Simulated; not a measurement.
# A low-energy model for VS2 (1T sheet): bands, U and J

Aim: U, U′ and J for the V t2g shell of VS2 (1T sheet).

Method: non-magnetic LDA, then constrained RPA, plane waves, PAW.

### Step 1. Set-up

The cell holds 3 atoms: 1 V and 2 S. Its edges and angles: a = 3.098 Å, b = 3.098 Å, c = 29.382 Å, α = 90.0°, β = 90.0°, γ = 120.0°. Vacuum lies along c.

The structure was relaxed with LDA. The structure was generated from a model, not taken from a measurement. The runs that relaxed it are not among those shown. The program's search for lower electronic states was switched off, so nothing shows that the state found is the lowest. The default PAW set here is soft_2. Its files were made with PBE. The Coulomb interaction is cut off across the vacuum.

### Step 2. LDA bands and orbital weights

This step: DFT, LDA, plane waves, PAW.

input.yaml reads:

```yaml
crystal:
  lattice:
    - [0.0, 2.19068703, 2.19068703]
    - [2.19068703, -2.19068703, 0.0]
    - [16.96351674, 16.96351674, -16.96351674]
  atoms:
    - { symbol: V, position: [0.0, 0.0, 0.3197713847] }
    - { symbol: S, position: [0.3333333333, 0.6666666667, 0.3693915421] }
    - { symbol: S, position: [0.6666666667, 0.3333333333, 0.2701512273] }
  periodic: [true, true, false]
kpoints:
  mp_grid: { grid: [12, 12, 1] }
  band_path:
    path:
      - [0.0, 0.0, 0.0]
      - [0.5, 0.0, 0.0]
      - [0.33333333, 0.33333333, 0.0]
      - [0.0, 0.0, 0.0]
    npoints: 10
hamiltonian:
  xc: lda
scf:
  occupations: { method: gaussian, width: 0.08 }
  n_extra_bands: 19
  max_iter: 150
  lower_state_search: "off"
output:
  eigenvalues: true
  forces: true
  stress: true
  fatbands: true
  write_density: true
  write_potential: true
  elf: true
  volumetric_format: npy
```

Started as:

```sh
> dft run input.yaml --threads 8 --pin off --max-ram 14745MiB --backend cpu --events-out ev --progress --plain --runs-dir out
```

Numbers of over 12 decimals in the logs are rounded to 6 here.

The log of the run:

```text
scf.n_extra_bands = 19 over 13 filled bands (N_el = 25.0): the run solves 32 bands
Engine: dft, aarch64-unknown-linux-gnu
Pseudopotentials: kind: paw
Pseudopotential: V, paw, valence charge 13, recommended cutoff 420 eV (normal), V.paw
Pseudopotential: S, paw, valence charge 6, recommended cutoff 420 eV (normal), S.paw
Functional definition: SPW92
  exchange = slater_x
  correlation = pw_c
Crystal: 3 atoms, lattice volume = 244.229 Å³
Basis set: ecut = 420 eV, 4755 PW (Γ)
Bands: 32, of which v1, the nominal top of the filled ones, is band 13 counted from 1 (12 counted from 0)
Symmetry: 12 space group operations
Space group: P-3m1 (ITA 164), of the structure as read, at distance tolerance 6.3e-5 Å
k-points: 19 of 144
Non-local potential: V, projectors of the file, l = 0: 3, l = 1: 2, l = 2: 3, l = 3: 1
Non-local potential: S, projectors of the file, l = 0: 2, l = 1: 2, l = 2: 2
PAW form: soft (Blöchl's): semilocal exchange-correlation on the pseudo side does not see the compensation charge
PAW frozen core: V, regenerated for the run's functional, and the local potential with it (the file was generated under x = pbe(κ = 0.804, μ = 0.219515), c = pbe(β = 0.066725))
PAW frozen core: S, regenerated for the run's functional, and the local potential with it (the file was generated under x = pbe(κ = 0.804, μ = 0.219515), c = pbe(β = 0.066725))
PAW one-centre angular grid: V, 590 points (default); XC on 64 Gauss nodes
PAW one-centre angular grid: S, 110 points (default); XC on 64 Gauss nodes
Initial density: superposition of atomic densities (neutral atoms: chi_scale 0, normalization atom), corrected by the library's trained network
Initial wavefunctions: pseudopotential atomic-orbital guess
Functional: x = slater, c = lda
SCF iter   1: F=—  HF=-4602.274030 eV  |F-HF|=—  |Δ(HF+E_count)|=         —  Δρ=5.63e-3  dr2=1.35e-1  ethr=1.77e-3  ⟨swp⟩=12.2  Hψ=5196  notcnv=0  defer=135
preconditioner: auto → LDOS  [metal: Δε(μ)=0.070 eV  Ē_g=13.528 eV  σ=0.080 eV  W_gap=0.45  n_scr=16 (ndim 8)  ℏωp=9.8 eV  f_vac=0.766  D(μ)=2.32/eV (n_scr^D=12)  β→1.0]
SCF iter   2: F=—  HF=-4602.265322 eV  |F-HF|=—  |Δ(HF+E_count)|=   8.71e-3  Δρ=3.50e-3  dr2=3.21e-2  ethr=5.38e-4  ⟨swp⟩=2.2  Hψ=851  notcnv=0  defer=285
SCF iter   3: F=—  HF=-4602.261826 eV  |F-HF|=—  |Δ(HF+E_count)|=   3.50e-3  Δρ=1.53e-3  dr2=7.85e-3  ethr=1.29e-4  ⟨swp⟩=2.9  Hψ=630  notcnv=0  defer=285
SCF iter   4: F=—  HF=-4602.261032 eV  |F-HF|=—  |Δ(HF+E_count)|=   7.94e-4  Δρ=3.86e-4  dr2=6.99e-4  ethr=3.14e-5  ⟨swp⟩=2.3  Hψ=489  notcnv=0  defer=285
SCF iter   5: F=—  HF=-4602.261043 eV  |F-HF|=—  |Δ(HF+E_count)|=   1.14e-5  Δρ=5.06e-5  dr2=2.57e-5  ethr=2.80e-6  ⟨swp⟩=2.3  Hψ=498  notcnv=0  defer=285
SCF iter   6: F=—  HF=-4602.261027 eV  |F-HF|=—  |Δ(HF+E_count)|=   1.63e-5  Δρ=5.18e-5  dr2=6.65e-6  ethr=1.03e-7  ⟨swp⟩=3.4  Hψ=702  notcnv=0  defer=285
SCF iter   7: F=-4602.261026 eV  HF=-4602.261026 eV  |F-HF|=7.27e-8  |Δ(HF+E_count)|=   7.59e-7  Δρ=3.68e-6  dr2=2.77e-8  ethr=4.00e-10  ⟨swp⟩=29.5  Hψ=8303  notcnv=0
SCF 1 converged in 7 iterations: F = -4602.261026 eV  dr2 = 2.77e-8
  greatest PAW one-centre occupation: 1.000 electrons in one spin orbital (limit 2), on the V atom at site 0 (counted from 0), in its partial waves of l = 0
NSCF: frozen V_eff on 31 k-points
WARN: The output density's exchange-correlation potential varies sharply where the density is thin. Do not read a vacuum level from v_tot or v_xc, or from such a field of the output density. On a cell that repeats whose density bears no net charge and no dipole along the vacuum's axis use v_es (v_loc + v_h of the components); under efield.dipole_correction with no amplitude use v_es + v_field, which holds any externa [...]
SCF converged after 7 iterations
Free energy (F): -4602.261026 eV
Harris-Foulkes:  -4602.261026 eV  (|F-HF|=7.27e-8)
Internal energy: -4602.253634 eV  (E = F + TS)
E sigma→0 (E₀):  -4602.257330 eV
Entropy (-TS):   -0.007392 eV (-2.464 meV/atom)
Fermi energy:    -5.699608 eV
--- Per-component energies (eV) ---
  E_band       = -591.477900
  E_kinetic    = 553.543944
  E_local      = -42572.530772  (includes V_loc(G=0)·N_el)
  E_nonlocal   = 16.951669
  E_hartree    = 20980.657414
  E_xc         = -323.253575
  E_vxc        = -342.156437  (∫ρ·V_xc dr)
  E_paw        = -2198.581270  (= ΣΔE_a)
  E_vpaw       = -208.580382  (= ΣTr[D̂ρ^β])
  E_aug_tail   = 0.000244  (compensation charges beyond the density's cutoff)
  E_ewald      = 18940.306168
  E_core_change = 0.652545  (= ΣΔE_core)
  E_smearing   = -0.007392  (= −TS)
  E_closure    = 0.000000  (closes the sum)
  Σ components = -4602.261026   (vs F -4602.261026, Δ=0.00e0)
--- Forces (eV/Å), atoms counted from 1 ---
  atom   1  V     -0.00000000     0.00000000     0.00000000
  atom   2  S      0.00405648     0.00405648    -0.00405648
  atom   3  S     -0.00405648    -0.00405648     0.00405648
  max |Σ_I F_I| component: 0.00e0 eV/Å
--- 2D stress c σ (N/m, compression-positive) ---
       -0.130077       0.065038      -0.065038
        0.065038      -0.130077      -0.065038
       -0.065038      -0.065038      -0.130077
  P = ½ c Tr σ = -0.1951 N/m
--- Band table (eV; the first three rows and the last of 19) ---
  k-point 0: bands = [... 9 lower, -7.9461, -5.7600, -5.7600, -5.5839, -4.9252, -4.9252, -1.9355 (-1.9355°), -1.9355 (-1.9355°), ... 15 higher]
  k-point 1: bands = [... 9 lower, -7.5571, -6.3334, -6.0869, -5.6533, -4.7779, -4.6551, -2.3419, -2.0315, ... 15 higher]
  k-point 2: bands = [... 9 lower, -7.6923, -7.1571, -6.5528, -5.7849, -4.5898, -4.3625, -2.9507, -2.1901, ... 15 higher]
  k-point 18: bands = [... 9 lower, -9.1947, -8.6233, -8.6233, -4.6067, -4.5486, -4.5486, -2.6501, -2.6501, ... 15 higher]
  ° read free of the cell's end (the report's vacuum.weakly_bound_levels)
```

The job ended after 2.9 s (8 threads of Arm Neoverse V2, shared host; peak memory 0.73 GiB).

The column dr2 measures how far the density is from self-consistency, as an energy; F and HF (Harris–Foulkes) agree once it is small.

The electronic bands at the labelled points (eV, zero at the Fermi level):

| point | band 9 | band 10 | band 11 | band 12 | band 13 | band 14 | band 15 | band 16 |
| --- | --- | --- | --- | --- | --- | --- | --- | --- |
| Γ | -2.75 | -2.25 | -0.06 | -0.06 | 0.12 | 0.77 | 0.77 | 3.76 |
| halfway | -3.41 | -2.65 | -1.56 | -1.13 | -0.37 | 1.27 | 1.39 | 2.72 |
| M | -3.65 | -2.98 | -2.36 | -1.04 | -0.84 | 1.19 | 1.77 | 3.59 |
| halfway | -3.64 | -3.36 | -2.77 | -2.45 | 0.26 | 1.28 | 1.58 | 2.75 |
| K | -4.92 | -3.50 | -2.92 | -2.92 | 1.09 | 1.15 | 1.15 | 3.05 |
| halfway | -3.83 | -2.55 | -2.52 | -1.42 | 0.16 | 0.93 | 1.56 | 2.56 |
| Γ | -2.75 | -2.25 | -0.06 | -0.06 | 0.12 | 0.77 | 0.77 | 3.76 |

Of the projections kept (V 3d, S 3p), the largest for each band there; the rest of the weight can lie on other orbitals:

| point | band 9 | band 10 | band 11 | band 12 | band 13 | band 14 | band 15 | band 16 |
| --- | --- | --- | --- | --- | --- | --- | --- | --- |
| Γ | V 3d 0.62 | S 3p 0.99 | V 3d 0.97 | V 3d 0.97 | V 3d 0.72 | S 3p 0.99 | S 3p 0.99 | S 3p 0.62 |
| M | S 3p 0.52 | V 3d 0.50 | S 3p 0.95 | S 3p 0.97 | V 3d 0.75 | V 3d 1.00 | V 3d 0.86 | S 3p 0.50 |
| K | S 3p 0.76 | S 3p 0.97 | S 3p 0.66 | S 3p 0.66 | V 3d 0.87 | V 3d 0.76 | V 3d 0.76 | V 3d 0.56 |
| Γ | V 3d 0.62 | S 3p 0.99 | V 3d 0.97 | V 3d 0.97 | V 3d 0.72 | S 3p 0.99 | S 3p 0.99 | S 3p 0.62 |

ELF in the ca plane at fractional y = 0.000, with atoms of V within 0.2 Å of it. It is the smooth field of the valence electrons, not physical close to the nuclei.

Ten even steps from '0' (0.00) to '9' (0.79), each cell a mean:
```
00000000000000000011214998412110000000000000
00000000000000000235642464256531000000000000
00000000000000013589985212589975310000000000
00000000000000025899998435899998520000000000
00000000000000014799997323799997410000000000
00000000000000001367873222378753100000000000
00000000000000000013423787324310000000000000
00000000000000000001115989411100000000000000
```
Columns run along c (16.0 Å, from fractional 0.02 to 0.57 of the cell), rows up along a (3.1 Å). Atoms in or near the plane, at fractional coordinates: V at (0.32, 0.00).

Electrostatic potential energy in the ca plane at fractional y = 0.000, with atoms of V within 0.2 Å of it. With pseudopotentials it is smooth inside the atoms' cores, unlike the true potential.

Ten even steps from '0' (-32 eV) to '9' (0 eV), each cell a mean:
```
99999999999999999999871000178999999999999999
99999999999999999998874101478899999999999999
99999999999999999987777666777789999999999999
99999999999999999986567888765689999999999999
99999999999999999986667777766789999999999999
99999999999999999998776324677899999999999999
99999999999999999999872000278999999999999999
99999999999999999999860000068999999999999999
```
Columns run along c (16.0 Å, from fractional 0.02 to 0.57 of the cell; values clipped at the 3rd and 97th percentile), rows up along a (3.1 Å). Atoms in or near the plane, at fractional coordinates: V at (0.32, 0.00).

### Step 3. Constrained RPA: V t2g + anion p, bands v7 to c2, 6×6×1 mesh, medium accuracy

Constrained RPA screens the interaction with every transition except those inside the target bands, which a later many-body model would treat itself.

This step: constrained RPA on LDA, plane waves, PAW.

input.yaml, the sections that differ from step 2:

```yaml
kpoints:
  mp_grid: { grid: [12, 12, 1] }
output:
  crpa:
    kmesh: [6, 6, 1]
    target_bands: [v7, c2]
    projections:
      - { species: V, l: d, shell: 3, orbitals: [dxz, dyz, dxy] }
      - { species: S, l: p, shell: 3 }
  local_orbitals:
    kmesh: [12, 12, 1]
    orbitals:
      - { species: V, l: d, shell: 3, orbitals: [dxz, dyz, dxy] }
      - { species: S, l: p, shell: 3 }
    window: { bands: [v7, c2] }
    seedname: lo
# crystal, hamiltonian, scf: as in step 2
```

The log of the run:

```text
[...]
Crystal: 3 atoms, lattice volume = 244.229 Å³
Basis set: ecut = 420 eV, 4755 PW (Γ)
Bands: 32, of which v1, the nominal top of the filled ones, is band 13 counted from 1 (12 counted from 0)
Symmetry: 12 space group operations
[...]
k-points: 19 of 144
[...]
SCF iter   1: F=—  HF=-4602.274006 eV  |F-HF|=—  |Δ(HF+E_count)|=         —  Δρ=5.63e-3  dr2=1.35e-1  ethr=1.77e-3  ⟨swp⟩=12.2  Hψ=5196  notcnv=0  defer=135
[...]
SCF iter   7: F=-4602.261026 eV  HF=-4602.261026 eV  |F-HF|=7.27e-8  |Δ(HF+E_count)|=   7.59e-7  Δρ=3.68e-6  dr2=2.76e-8  ethr=4.00e-10  ⟨swp⟩=18.3  Hψ=5960  notcnv=0
SCF 1 converged in 7 iterations: F = -4602.261026 eV  dr2 = 2.76e-8
[...]
NSCF: frozen V_eff on 22 k-points
[...]
cRPA screening: q 1/36
cRPA screening: q 2/36
cRPA screening: q 6/36 (q-point 3)
cRPA screening: q 10/36 (q-point 4)
cRPA screening: q 12/36 (q-point 8)
cRPA screening: q 14/36 (q-point 9)
cRPA screening: q 18/36 (q-point 10)
cRPA screening: q 22/36 (q-point 11)
cRPA screening: q 26/36 (q-point 12)
cRPA screening: q 28/36 (q-point 15)
cRPA screening: q 30/36 (q-point 16)
cRPA screening: q 34/36 (q-point 17)
cRPA screening: q 36/36 (q-point 22)
SCF converged after 7 iterations
Free energy (F): -4602.261026 eV
[...]
Internal energy: -4602.253634 eV  (E = F + TS)
E sigma→0 (E₀):  -4602.257330 eV
Entropy (-TS):   -0.007392 eV (-2.464 meV/atom)
Fermi energy:    -5.699608 eV
[...]
--- Band table (eV; the first three rows and the last of 19) ---
  k-point 0: bands = [... 9 lower, -7.9461, -5.7600, -5.7600, -5.5839, -4.9252, -4.9252, -1.9355, -1.9355, ... 15 higher]
  k-point 1: bands = [... 9 lower, -7.5571, -6.3334, -6.0869, -5.6533, -4.7779, -4.6551, -2.3419, -2.0315, ... 15 higher]
  k-point 2: bands = [... 9 lower, -7.6923, -7.1571, -6.5528, -5.7849, -4.5898, -4.3625, -2.9507, -2.1901, ... 15 higher]
  k-point 18: bands = [... 9 lower, -9.1947, -8.6233, -8.6233, -4.6067, -4.5486, -4.5486, -2.6501, -2.6501, ... 15 higher]
  the weakly bound empty levels are not read free of the cell's end (no_gap_told)
--- cRPA (band scheme, projected local orbitals): target bands 7..15 (1-based), 9 Wannier function(s), 6×6×1 mesh, 30 bands' worth read of 35 solved, ecut_chi 136.0 eV, v(q+G=0) probe_charge, pair densities all_electron ---
  χ-basis size per q: N_G = 817..903
  window electrons = 13.0000, filled by tetrahedron_uncorrected; constrained ε̄⁻¹(q = 0, 0) head = 0.669240; min gauge Gram eig = 0.3595
  Kanamori averages over each shell's own Wannier functions (sites counted from 0, functions from 1):
  Each shell's averages of U are screened by what lies outside the whole window alone: parameters of one model of all the shells.
    Site 0, 3D, 3 of 5 d orbitals (Wannier functions 1, 2, 3; wannier90's mr 2, 3, 5):
      screened: U = 5.0468 eV, U' = 4.0590 eV, J = 0.4860 eV
      screened, to within: U = 1.8e-2 eV, U' = 1.8e-2 eV, J = 8.1e-4 eV
      bare: V = 17.3036 eV, V' = 16.0364 eV, J = 0.6226 eV
    Site 1, 3P, 3 of 3 p orbitals (Wannier functions 4, 5, 6; wannier90's mr 1, 2, 3):
      screened: U = 4.5862 eV, U' = 3.6848 eV, J = 0.3651 eV
      screened, to within: U = 8.5e-3 eV, U' = 8.5e-3 eV, J = 7.5e-4 eV
      bare: V = 11.7930 eV, V' = 10.2381 eV, J = 0.5831 eV
    Site 2, 3P, 3 of 3 p orbitals (Wannier functions 7, 8, 9; wannier90's mr 1, 2, 3):
      screened: U = 4.5862 eV, U' = 3.6848 eV, J = 0.3651 eV
      screened, to within: U = 8.5e-3 eV, U' = 8.5e-3 eV, J = 7.5e-4 eV
      bare: V = 11.7930 eV, V' = 10.2381 eV, J = 0.5831 eV
  Hermiticity witness max|P − P†| over intra, direct and exchange elements: 1.24e-14 eV (screened), 8.90e-16 eV (bare)
  Reality witness max|Im| over intra, direct and exchange elements: 2.22e-12 eV (screened), 4.48e-12 eV (bare)
```

Wall time 80 s (8 threads); peak memory 2.3 GiB.

Numbers from this step:

| Property | Result |
| --- | --- |
| U | 5.047 eV |
| U prime (inter-orbital) | 4.059 eV |
| J | 0.4860 eV |
| bare V | 17.30 eV |
| bare J | 0.6226 eV |
| stated bound on U | 0.01799 eV |
| U over bare V | 0.2917 |
| electrons in the window | 13.00 |
| head of the constrained inverse dielectric matrix | 0.6692 |
| least eigenvalue of the projection's overlap | 0.3595 |
| target functions | 9 |
| bands in the sums | 30 |
| r.m.s. miss of the model bands | 0.001429 eV |
| width of the target bands | 8.192 eV |
| weight of the projected orbitals in the window | 0.9549 |

On the V t2g shell, screening brings the on-site interaction from 17.3 eV down to U = 5.05 eV.

Kanamori averages over each shell's functions. Crpa shells, by row:

| site | element | shell | orbitals | U (eV) | U' (eV) | J (eV) | bare V (eV) | bare V' (eV) | bare J (eV) | bound on U (eV) |
| --- | --- | --- | --- | --- | --- | --- | --- | --- | --- | --- |
| 1 | V | 3D | 3 | 5.047 | 4.059 | 0.486 | 17.3 | 16.04 | 0.6226 | 0.01799 |
| 2 | S | 3P | 3 | 4.586 | 3.685 | 0.3651 | 11.79 | 10.24 | 0.5831 | 0.008473 |
| 3 | S | 3P | 3 | 4.586 | 3.685 | 0.3651 | 11.79 | 10.24 | 0.5831 | 0.008473 |

Projected local orbitals of the target window. Electronic bands along the path, in eV, zero at the Fermi level; # counts the bands kept:

| point | #3 | #4 | #5 | #6 | #7 | #8 | #9 |
| --- | --- | --- | --- | --- | --- | --- | --- |
| Γ | -2.75 | -2.25 | -0.06 | -0.06 | 0.12 | 0.77 | 0.77 |
| halfway | -3.41 | -2.65 | -1.56 | -1.13 | -0.37 | 1.27 | 1.39 |
| M | -3.65 | -2.98 | -2.36 | -1.04 | -0.84 | 1.19 | 1.77 |
| halfway | -3.64 | -3.36 | -2.77 | -2.45 | 0.26 | 1.28 | 1.58 |
| K | -4.92 | -3.50 | -2.92 | -2.92 | 1.09 | 1.15 | 1.15 |
| halfway | -3.83 | -2.55 | -2.52 | -1.42 | 0.16 | 0.93 | 1.56 |
| Γ | -2.75 | -2.25 | -0.06 | -0.06 | 0.12 | 0.77 | 0.77 |

The same for Kohn-Sham, solved directly:

| point | #3 | #4 | #5 | #6 | #7 | #8 | #9 |
| --- | --- | --- | --- | --- | --- | --- | --- |
| Γ | -2.75 | -2.25 | -0.06 | -0.06 | 0.12 | 0.77 | 0.77 |
| M | -3.65 | -2.98 | -2.36 | -1.04 | -0.84 | 1.19 | 1.77 |
| K | -4.92 | -3.50 | -2.92 | -2.92 | 1.09 | 1.15 | 1.15 |
| Γ | -2.75 | -2.25 | -0.06 | -0.06 | 0.12 | 0.77 | 0.77 |

The first set of electronic bands as a text plot (rows in eV):

```
    1.6 |             ***************        *********
    1.3 |   *********************************         *******
    0.9 |*******                      ***  **************  ******
    0.6 |                           **         ***
    0.2 |***                      **              *******    ****
   -0.1 |*********              **                       ********
   -0.5 |   **    ****         *                             ***
   -0.8 |   ****      *********                            **
   -1.1 |       ***************                       *******
   -1.5 |     ******                                **
   -1.8 |   ****    **         *                  **     ****
   -2.2 |***          ****      **             ***    ***    ****
   -2.5 |     ******      ************       **     **
   -2.8 |*****      ***********    **********     **     ********
   -3.2 |                      ****          *****    ***    ***
   -3.5 |   **    **      ************************         **
   -3.9 |     **      ****          *        **   ****   **
   -4.2 |       **  **               *              *****
   -4.5 |         **                  **   **     ****
   -4.9 |       **********              ***       **  ***
   -5.2 |     **      **  ************************       **
   -5.6 |*****                       ***                   ******
   -5.9 |               **         **
   -6.3 |                 *********
         Γ                   M           K                      Γ
```

Onsite levels, by row:

| orbital | level less Fermi level (eV) |
| --- | --- |
| V1 dxz | -0.1992 |
| V1 dyz | -0.1992 |
| V1 dxy | -0.1992 |
| S2 pz | -2.856 |
| S2 px | -2.856 |
| S2 py | -2.856 |
| S3 pz | -2.856 |
| S3 px | -2.856 |
| S3 py | -2.856 |

Largest distinct elements between sites. Hoppings, by row:

| from | to | cell | distance (Å) | t (eV) |
| --- | --- | --- | --- | --- |
| V1 dyz | S2 pz | 0 -1 0 | 2.308 | -0.948 |
| S3 pz | S2 pz | -1 -1 0 | 4.615 | 0.7024 |
| V1 dxy | V1 dxy | 0 -1 0 | 3.098 | -0.5346 |
| S2 px | S2 py | 0 1 0 | 3.098 | -0.4373 |
| S2 px | S2 px | 1 1 0 | 3.098 | 0.3707 |
| S2 pz | S3 pz | 0 1 0 | 3.421 | 0.3352 |
| S2 px | S2 py | 0 -1 0 | 3.098 | -0.2323 |
| V1 dxz | V1 dyz | 0 1 0 | 3.098 | -0.1501 |
| V1 dxz | V1 dxz | -1 0 0 | 3.098 | 0.1471 |
| S2 py | S2 py | 1 1 0 | 3.098 | -0.1219 |
| S3 py | V1 dxz | 2 1 0 | 3.863 | -0.1094 |
| S2 pz | S3 pz | -1 0 0 | 3.421 | -0.0789 |

[end of part 1 of 2]

[Paths, hosts, dates, memory and timing lines, banners, echoed tables and standing remarks are left out of the program output.]

[Logs are printed without paths, hosts, clocks, repeated set-up lines and the standing remarks that a program may print on its own settings, such as how far it seeks lower states.]

[Runs of the session that timed out or met a known fault of the program may be left out.]

[Hosts, paths, dates, database ids (printed as entryN), source tags and the programs' standing remarks are cut or masked in the printed files.]
